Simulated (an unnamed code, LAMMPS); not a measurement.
# Glassy nearly rigid 84SiO2-11B2O3-2K2O-2Na2O (mol %) at 2300 K (145 atoms): cheaper and dearer calculations compared, part 5 of 5

One fixed geometry of glassy nearly rigid 84SiO2-11B2O3-2K2O-2Na2O (mol %) at 2300 K (145 atoms) is solved on a ladder of settings. A setting counts as converged where the r.m.s. difference of forces stays under 1 % of the r.m.s. force.

unnamed code; Kohn-Sham DFT, PBE, PAW (set soft_2), plane waves.

The cell: 38 Si, 10 B, 2 K, 2 Na and 93 O. The starting topology of bonds comes from the classical model. Only the Γ point is sampled in the main run, in a cell whose shortest periodic width is 13 Å.

So far, density (g/cm³): step 14 (the reference in detail) 2.27.

**15. Structure statistics (continued)**

Bond angles, per cent of each kind in bins of 5°:

| angle (°) | O-Si-O | Si-O-Si | O-K-O | O-B-O | B-O-Si |
| --- | --- | --- | --- | --- | --- |
| 45–50 | 0.0 | 0.0 | 10.2 | 0.0 | 0.0 |
| 50–55 | 0.0 | 0.0 | 8.2 | 0.0 | 0.0 |
| 55–60 | 0.0 | 0.0 | 4.1 | 0.0 | 0.0 |
| 60–65 | 0.0 | 0.0 | 0.0 | 0.0 | 0.0 |
| 65–70 | 0.0 | 0.0 | 4.1 | 0.0 | 0.0 |
| 70–75 | 0.0 | 0.0 | 0.0 | 0.0 | 0.0 |
| 75–80 | 0.0 | 0.0 | 4.1 | 0.0 | 0.0 |
| 80–85 | 0.9 | 0.0 | 8.2 | 0.0 | 0.0 |
| 85–90 | 2.6 | 0.0 | 6.1 | 0.0 | 0.0 |
| 90–95 | 8.3 | 0.0 | 0.0 | 0.0 | 0.0 |
| 95–100 | 12.3 | 0.0 | 2.0 | 0.0 | 0.0 |
| 100–105 | 14.0 | 0.0 | 8.2 | 0.0 | 0.0 |
| 105–110 | 19.3 | 0.0 | 4.1 | 10.0 | 3.9 |
| 110–115 | 13.2 | 1.6 | 6.1 | 16.7 | 0.0 |
| 115–120 | 11.4 | 0.0 | 4.1 | 36.7 | 3.9 |
| 120–125 | 9.7 | 8.2 | 6.1 | 13.3 | 11.5 |
| 125–130 | 3.1 | 9.8 | 8.2 | 13.3 | 3.9 |
| 130–135 | 3.5 | 9.8 | 2.0 | 6.7 | 0.0 |
| 135–140 | 0.4 | 8.2 | 2.0 | 3.3 | 0.0 |
| 140–145 | 1.3 | 9.8 | 0.0 | 0.0 | 11.5 |
| 145–150 | 0.0 | 13.1 | 2.0 | 0.0 | 3.9 |
| 150–155 | 0.0 | 19.7 | 6.1 | 0.0 | 15.4 |
| 155–160 | 0.0 | 3.3 | 2.0 | 0.0 | 19.2 |
| 160–165 | 0.0 | 8.2 | 0.0 | 0.0 | 3.9 |
| 165–170 | 0.0 | 3.3 | 0.0 | 0.0 | 11.5 |
| 170–175 | 0.0 | 4.9 | 0.0 | 0.0 | 11.5 |
| 175–180 | 0.0 | 0.0 | 2.0 | 0.0 | 0.0 |

Bond angles (no mean is given where the spread exceeds 20°):

| angle | count | mean (°) | spread (°) |
| --- | --- | --- | --- |
| O-Si-O | 228 | 109 | 11.5 |
| Si-O-Si | 61 | 145 | 14.2 |
| O-K-O | 49 | - | - |
| O-B-O | 30 | 119 | 7.6 |
| B-O-Si | 26 | 149 | 18.7 |

Oxygen atoms by the number of network formers (Si, P, Ge, B, Al, As, Ga) bound to them:

| network formers bound to O | O atoms | per cent |
| --- | --- | --- |
| 0 | 0 | 0 |
| 1 | 4 | 4.3 |
| 2 | 89 | 95.7 |

Network units: each former by its oxygen neighbours and how many of them bridge to another former:

| former | O neighbours | bridging O | atoms |
| --- | --- | --- | --- |
| Si | 4 | 3 | 4 |
| Si | 4 | 4 | 34 |
| B | 3 | 3 | 10 |

Bond length by coordination (bonds to H left out):

| element | coordination | atoms | mean bond length (Å) |
| --- | --- | --- | --- |
| K | 7 | 1 | 3.09 |
| K | 8 | 1 | 3.17 |
| Na | 2 | 1 | 2.83 |
| Na | 6 | 1 | 2.61 |
| O | 1 | 1 | 1.61 |
| O | 2 | 74 | 1.67 |
| O | 3 | 16 | 2.10 |
| O | 4 | 2 | 2.31 |

Rings of the network by King's shortest-path rule, up to 12 atoms, one path for each pair of neighbours; H, halogens, alkali and alkaline-earth atoms are left out, and the last column divides by all other atoms, bonded or not:

| ring size (atoms) | rings | per network atom |
| --- | --- | --- |
| 8 | 4 | 0.028 |
| 10 | 13 | 0.092 |
| 12 | 18 | 0.128 |

With the cutoffs above, all B atoms have 3, 50 % of K atoms have 7 and as many 8, 50 % of Na atoms have 2 and as many 6 and 80 % of O atoms have 2 bonded neighbours. The O-Si-O angle averages 109° with a spread of 12°. 96 % of the oxygens bridge two formers (Si and B) and 4 % are non-bridging. The commonest Si unit has 4 oxygens, 4 of them shared with other formers (34 of 38 atoms). Rings of 12 atoms are the most common (51 % of those counted); sizes run from 8 to 12, where the search stops.

The surroundings of K49, one of the 2 K atoms, nearest first, numbered as they follow in the input and with coordinates relative to it.

| atom | x | y | z | distance (Å) | bonds | Löwdin charge (e) | Fx | Fy | Fz (eV/Å) |
| --- | --- | --- | --- | --- | --- | --- | --- | --- | --- |
| K49 | 0.00 | 0.00 | 0.00 | 0.00 | 7 | 0.88 | -0.02 | -0.73 | -0.80 |
| O75 | -0.56 | 2.33 | -1.27 | 2.71 | 4 | -0.66 | 0.01 | 0.29 | 2.41 |
| O68 | 0.39 | -2.09 | -1.92 | 2.87 | 2 | -0.86 | 0.69 | -3.19 | -0.09 |
| O74 | -2.62 | -0.78 | 1.18 | 2.98 | 3 | -0.80 | 0.31 | 0.56 | 0.50 |
| O76 | -2.49 | 1.86 | 0.50 | 3.15 | 2 | -0.78 | 1.66 | 0.04 | -0.23 |
| O88 | 0.16 | 3.00 | 1.05 | 3.18 | 4 | -0.58 | 0.21 | -0.27 | -1.36 |
| B47 | -0.89 | 3.08 | 0.02 | 3.20 | 3 | 0.63 | -3.11 | 0.20 | -1.61 |
| O71 | 2.41 | -2.11 | -0.50 | 3.24 | 3 | -0.79 | 2.76 | -0.21 | -0.63 |
| Si2 | -2.80 | 0.84 | 1.68 | 3.37 | 4 | 1.67 | -1.06 | 1.19 | -0.82 |
| O98 | 0.52 | 1.09 | 3.30 | 3.52 | 3 | -0.80 | 2.47 | 1.19 | -1.79 |
| Si16 | 1.34 | 2.61 | 2.04 | 3.57 | 4 | 1.71 | -2.79 | -1.13 | 4.88 |
| O109 | -1.89 | 1.18 | 2.96 | 3.71 | 2 | -0.82 | -0.57 | -0.82 | 0.58 |
| O72 | 2.74 | 1.93 | 1.73 | 3.78 | 3 | -0.75 | -1.98 | 1.80 | -0.88 |

The column of bonds counts only the pairs O-Si within 2.16 Å, O-B within 1.83 Å, O-K within 3.52 Å, O-Na within 3.02 Å; other neighbours, such as metal atoms beside each other in a compound, aren't counted, and periodic images can show an atom twice.

**16. Outcome**

- free energy per atom: -583.7225 eV/atom
- pressure: -6.972 GPa
- r.m.s. force component: 2.132 eV/Å
- gap (highest filled to lowest empty level): 0.7445 eV
- wall time of the 10 DFT runs: 30 min

What this shows: Tightening the reference moves its forces by 0.040 % with a cutoff of 500 eV, 0.088 % with the k-mesh 2×2×2 and 6.0e-4 % with the preset high at the same cutoff, within the tolerance. Of the other numerical variants, support functions medium (0.038 %) and basis.ecutwfc = "36.7 Ry", scf.occupations.method = "methfessel_paxton" and scf.occupations.width = 0.15 (0.095 %) stay within 1 % of the reference. Dispersion D4 (2.2 %) is in doubt, since the dispersion model switches parameters near this geometry. Among the changes of functional, dispersion, potentials or spin set against this reference that can be judged, functional RPBE moves the forces most, by 68 meV/Å r.m.s. (3.2 %). Left aside here: dispersion D4 (48 meV/Å). At 145 atoms the run with support functions medium takes roughly 3.5 times the time of plane waves (whose run also made extra analyses, so the like-for-like ratio is larger), in 14 SCF cycles against 11. In energy the support functions at preset levels lie below plane waves at 420 eV. Their grid holds more waves than that cutoff, so part of the difference is likely the reference's own basis error.

In the run with charge -1 (smearing 0.025 eV, spin polarised): the moment of 0.78 μB falls short of a whole electron because smearing spreads the odd electron over both spins. In the reference run: the highest filled and lowest empty levels differ by 0.745 eV (at Γ alone); a semilocal functional tends to put such gaps too low. In a disordered cell it changes from sample to sample, and tail or defect levels can set it. With the cutoffs above, all B atoms have 3, 50 % of K atoms have 7 and as many 8, 50 % of Na atoms have 2 and as many 6 and 80 % of O atoms have 2 bonded neighbours. 96 % of the oxygens bridge two formers (Si and B) and 4 % are non-bridging.

Caveats: In the spin-polarised runs the search for a state of lower energy was switched off. The force components of 2.1 eV/Å r.m.s. reflect the temperature of the frame as well as the gap between the generating potential and DFT. The pressure of -7.0 GPa is that of one thermal frame, in which the classical model's bond lengths enter as well as the volume, without the kinetic term. Charged cells carry a uniform neutralising background, with no correction for images.

Wall times in the study that this comes from, which may hold more runs than are used here (K2Na2Si38B10O93, 145 atoms), on shared hosts:

| program | run | level | charge | k-mesh | cutoff | hardware | runs | wall time |
| --- | --- | --- | --- | --- | --- | --- | --- | --- |
| unnamed code | SCF and DOS | PBE | 0 | 1×1×1 | 420 eV | 4 threads of Arm Neoverse V1 | 2 | 68 to 76 s each |
| unnamed code | SCF and DOS | revPBE | 0 | 1×1×1 | 420 eV | 4 threads of Arm Neoverse V1 | 1 | 65 s |
| unnamed code | SCF and DOS | PBE, medium-accuracy support functions | 0 | 1×1×1 | 464 eV | 4 threads of Arm Neoverse V1 | 1 | 4 min |
| unnamed code | SCF and DOS | PBE | 0 | 1×1×1 | 500 eV | 4 threads of Arm Neoverse V1 | 1 | 80 s |
| unnamed code | SCF and DOS | PBE, spin-polarised | -1 | 1×1×1 | 420 eV | 4 threads of Arm Neoverse V1 | 1 | 3.2 min |
| unnamed code | SCF and DOS | PBE | 0 | 2×2×2 | 420 eV | 4 threads of Arm Neoverse V1 | 1 | 14 min |
| unnamed code | SCF and DOS | RPBE | 0 | 1×1×1 | 420 eV | 4 threads of Arm Neoverse V1 | 1 | 65 s |
| unnamed code | SCF and DOS | PBE+D4 | 0 | 1×1×1 | 420 eV | 4 threads of Arm Neoverse V1 | 1 | 65 s |
| unnamed code | SCF and DOS | PBE | 0 | 1×1×1 | 499.3 eV | 4 threads of Arm Neoverse V1 | 1 | 79 s |

[Hosts, paths, dates, database ids (printed as entryN), source tags and the programs' standing remarks are cut or masked in the printed files.]
